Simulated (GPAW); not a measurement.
# Calculated records

```
! title: STM contrast on a 8-layer slab of Mo(100)
! method: GPAW, PAW setups; slab in vacuum (and 1 further level or step)
! program: GPAW 26.7.0
! settings of one run: mode pw, cutoff 400 eV, PBE, k mesh (10, 10), fermi-dirac smearing, smearing width 0.1 eV, nbands 160, dipole on, probe 4.8 Å, height 3.5 Å, STM (-2, -1, 1.5) V
! cost: 3 runs, 72 min in all on 1 thread of Arm Neoverse V2, shared host (the runs of this entry)
! notes: The images are of Tersoff-Hamann type: an s-wave tip, no tip-sample forces, heights closer than in a microscope. The in-plane lattice was kept as typed, which isn’t the functional’s own and leaves some strain; spin-orbit coupling and temperature are left out.
! work function, upper and lower face: 3.848 and 3.902 eV
! dipole along the normal: 0.00293 e Å
! corrugation at -2 V: 0.0124 Å
! corrugation at -1 V: 0.0206 Å
! corrugation at 1.5 V: 0.166 Å
CELL_PARAMETERS angstrom
3.15000 0.00000 0.00000
0.00000 3.15000 0.00000
0.00000 0.00000 25.02500
ATOMIC_POSITIONS crystal
Mo 0.50000 0.50000 0.27972
Mo 0.00000 0.00000 0.34266
Mo 0.50000 0.50000 0.40559
Mo 0.00000 0.00000 0.46853
Mo 0.50000 0.50000 0.53295
Mo 0.00000 0.00000 0.59473
Mo 0.50000 0.50000 0.66061
Mo 0.00000 0.00000 0.71600
```

[Logs are printed without paths, hosts, clocks, repeated set-up lines and the standing remarks that a program may print on its own settings, such as how far it seeks lower states.]

[Hosts, paths, dates, database ids (printed as entryN), source tags and the programs' standing remarks are cut or masked in the printed files.]
